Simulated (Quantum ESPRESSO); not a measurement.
# λ and ρ(T) of TiC (Fm-3m) from pw.x, ph.x and EPW

How strongly do phonons scatter the electrons of TiC (Fm-3m), and how dense must the meshes be?

Calculated with Quantum ESPRESSO 7.5; DFT LDA, scalar-relativistic, plane waves, PseudoDojo 0.4.1 norm-conserving pseudopotentials.

## 1. Set-up

Symmetry: Fm-3m, No. 225, cubic system. Conventional cell: a = 4.319 Å, b = 4.319 Å, c = 4.319 Å, α = 90.00°, β = 90.00°, γ = 90.00°. Ti has 6 C at 2.16 Å nearest. C has 6 Ti at 2.16 Å nearest. Farther neighbours are not listed.

## 2. Relaxation

The cell is relaxed under the functional used for all that follows.

The input, relax.in:

```
&control
   calculation = 'vc-relax'
   prefix = 'x'
   outdir = './tmp'
   pseudo_dir = './pseudo'
   tprnfor = .true.
   tstress = .true.
   etot_conv_thr = 1.0d-05
   forc_conv_thr = 4.0d-04
/
&system
   ibrav = 0
   nat = 2
   ntyp = 2
   ecutwfc = 84.0
   occupations = 'smearing'
   smearing = 'mv'
   degauss = 0.02
/
&electrons
   conv_thr = 1.0d-11
/
&ions
/
&cell
   press_conv_thr = 0.4
/
ATOMIC_SPECIES
 Ti     47.8670  Ti.upf
 C      12.0110  C.upf
CELL_PARAMETERS angstrom
     0.000000000    2.159300000    2.159300000
     2.159300000    0.000000000    2.159300000
     2.159300000    2.159300000    0.000000000
ATOMIC_POSITIONS crystal
 Ti     0.000000000   0.000000000   0.000000000
 C      0.500000000   0.500000000   0.500000000
K_POINTS automatic
 9 9 9 0 0 0
```

The run is started by

```
$ OMP_NUM_THREADS=1 mpirun -n 8 pw.x -nk 8 -in relax.in > relax.out
```

Output:

```text
Program PWSCF v.7.5

     This program is part of the open-source Quantum ESPRESSO suite
     for quantum simulation of materials; please cite
         "P. Giannozzi et al., J. Phys.:Condens. Matter 21 395502 (2009);
         "P. Giannozzi et al., J. Phys.:Condens. Matter 29 465901 (2017);
         "P. Giannozzi et al., J. Chem. Phys. 152 154105 (2020);
     in publications or presentations arising from this work. More details at

     Message from routine setup:
     using ibrav=0 with symmetry is DISCOURAGED, use correct ibrav instead

     G-vector sticks info
     --------------------
     sticks:   dense  smooth     PW     G-vecs:    dense   smooth      PW
     Sum         769     769    241                14163    14163    2421

     Using Slab Decomposition

     bravais-lattice index     =            0
     lattice parameter (alat)  =       5.7707  a.u.
     unit-cell volume          =     135.8831 (a.u.)^3
     number of atoms/cell      =            2
     number of atomic types    =            2
     number of electrons       =        16.00
     number of Kohn-Sham states=           12
     kinetic-energy cutoff     =      84.0000  Ry
     charge density cutoff     =     336.0000  Ry
     scf convergence threshold =      1.0E-11
     mixing beta               =       0.7000
     number of iterations used =            8  plain     mixing
     energy convergence thresh.=      1.0E-05
     force convergence thresh. =      4.0E-04
     press convergence thresh. =      4.0E-01
     Exchange-correlation= SLA  PW   NOGX NOGC
                           (   1   4   0   0   0   0   0)
     nstep                     =           50

     celldm(1)=   5.770678  celldm(2)=   0.000000  celldm(3)=   0.000000
     celldm(4)=   0.000000  celldm(5)=   0.000000  celldm(6)=   0.000000

     crystal axes: (cart. coord. in units of alat)
               a(1) = (   0.000000   0.707107   0.707107 )
               a(2) = (   0.707107   0.000000   0.707107 )
               a(3) = (   0.707107   0.707107   0.000000 )
[...]
estimated scf accuracy    <       0.00000749 Ry
     estimated scf accuracy    <       0.00000099 Ry
     estimated scf accuracy    <       0.00000106 Ry
     estimated scf accuracy    <       0.00000100 Ry
     estimated scf accuracy    <       0.00000504 Ry
     estimated scf accuracy    <       0.00000594 Ry
     estimated scf accuracy    <       0.00000711 Ry
     estimated scf accuracy    <       0.00000957 Ry
     estimated scf accuracy    <       0.00001113 Ry
     estimated scf accuracy    <       0.00002555 Ry
     estimated scf accuracy    <       0.00000021 Ry
     estimated scf accuracy    <          9.4E-10 Ry
     estimated scf accuracy    <          1.7E-09 Ry
     estimated scf accuracy    <          9.2E-11 Ry
     estimated scf accuracy    <          5.9E-11 Ry
     estimated scf accuracy    <          3.0E-10 Ry
     estimated scf accuracy    <          2.5E-10 Ry
     estimated scf accuracy    <          1.7E-10 Ry
     estimated scf accuracy    <          9.2E-12 Ry
     estimated scf accuracy    <          1.9E-12 Ry
     the Fermi energy is    15.2581 ev
!    total energy              =    -130.89652111 Ry
     estimated scf accuracy    <          5.5E-14 Ry
     convergence has been achieved in  27 iterations
          total   stress  (Ry/bohr**3)                   (kbar)     P=       -0.26
   JOB DONE.
```

Elapsed: 17 s, on 8 MPI ranks of Arm Neoverse V1, shared host.

This step gave:

- free energy: -1780.9379 eV
- pressure: -0.02600 GPa
- volume per atom: 9.684 Å³/atom

The volume ends at 9.684 Å³ an atom, -3.8 % from the start.

## 3. Ground state

Linear response needs a tightly converged ground state.

The input, scf.in:

```
&control
   calculation = 'scf'
   prefix = 'x'
   outdir = './tmp'
   pseudo_dir = './pseudo'
   tprnfor = .true.
   tstress = .true.
/
&system
   ibrav = 0
   nat = 2
   ntyp = 2
   ecutwfc = 84.0
   occupations = 'smearing'
   smearing = 'mv'
   degauss = 0.02
/
&electrons
   conv_thr = 1.0d-12
/
ATOMIC_SPECIES
 Ti     47.8670  Ti.upf
 C      12.0110  C.upf
CELL_PARAMETERS angstrom
     0.000000000    2.131464100    2.131464100
     2.131464100    0.000000000    2.131464100
     2.131464100    2.131464100    0.000000000
ATOMIC_POSITIONS crystal
 Ti     0.000000000   0.000000000   0.000000000
 C      0.500000000   0.500000000   0.500000000
K_POINTS automatic
 9 9 9 0 0 0
```

The run is started by

```
$ OMP_NUM_THREADS=1 mpirun -n 8 pw.x -nk 8 -in scf.in > scf.out
```

Output:

```text
[banner, memory and clock lines left out]
[...]
number of Kohn-Sham states=           12
     number of k points=    35  Marzari-Vanderbilt smearing, width (Ry)=  0.0200
     estimated scf accuracy    <       0.76798330 Ry
     estimated scf accuracy    <       3.01671030 Ry
     estimated scf accuracy    <       0.01756145 Ry
     estimated scf accuracy    <       0.00784582 Ry
     estimated scf accuracy    <       0.00300970 Ry
     estimated scf accuracy    <       0.00085965 Ry
     estimated scf accuracy    <       0.00003397 Ry
     estimated scf accuracy    <       0.00000330 Ry
     estimated scf accuracy    <       0.00000191 Ry
     estimated scf accuracy    <       0.00000266 Ry
     estimated scf accuracy    <       0.00000071 Ry
     estimated scf accuracy    <          1.1E-09 Ry
     estimated scf accuracy    <       0.00000001 Ry
     estimated scf accuracy    <          3.2E-09 Ry
     estimated scf accuracy    <          2.7E-09 Ry
     estimated scf accuracy    <          1.2E-09 Ry
     estimated scf accuracy    <          3.0E-10 Ry
     the Fermi energy is    15.2581 ev
!    total energy              =    -130.89652111 Ry
     estimated scf accuracy    <          5.4E-13 Ry
     convergence has been achieved in  18 iterations
          total   stress  (Ry/bohr**3)                   (kbar)     P=       -0.26
```

Elapsed: 4.6 s, on 8 MPI ranks; 36 s of CPU time.

This step gave:

```yaml
fermi_energy: 15.26 eV
```

The Fermi level lies at 15.26 eV and the pressure is -0.026 GPa.

[end of part 1 of 5]

[The logs of pw.x and epw.x are selected lines.]

[Logs are printed without paths, hosts, clocks, repeated set-up lines and the standing remarks that a program may print on its own settings, such as how far it seeks lower states.]

[Hosts, paths, dates, database ids (printed as entryN), source tags and the programs' standing remarks are cut or masked in the printed files.]
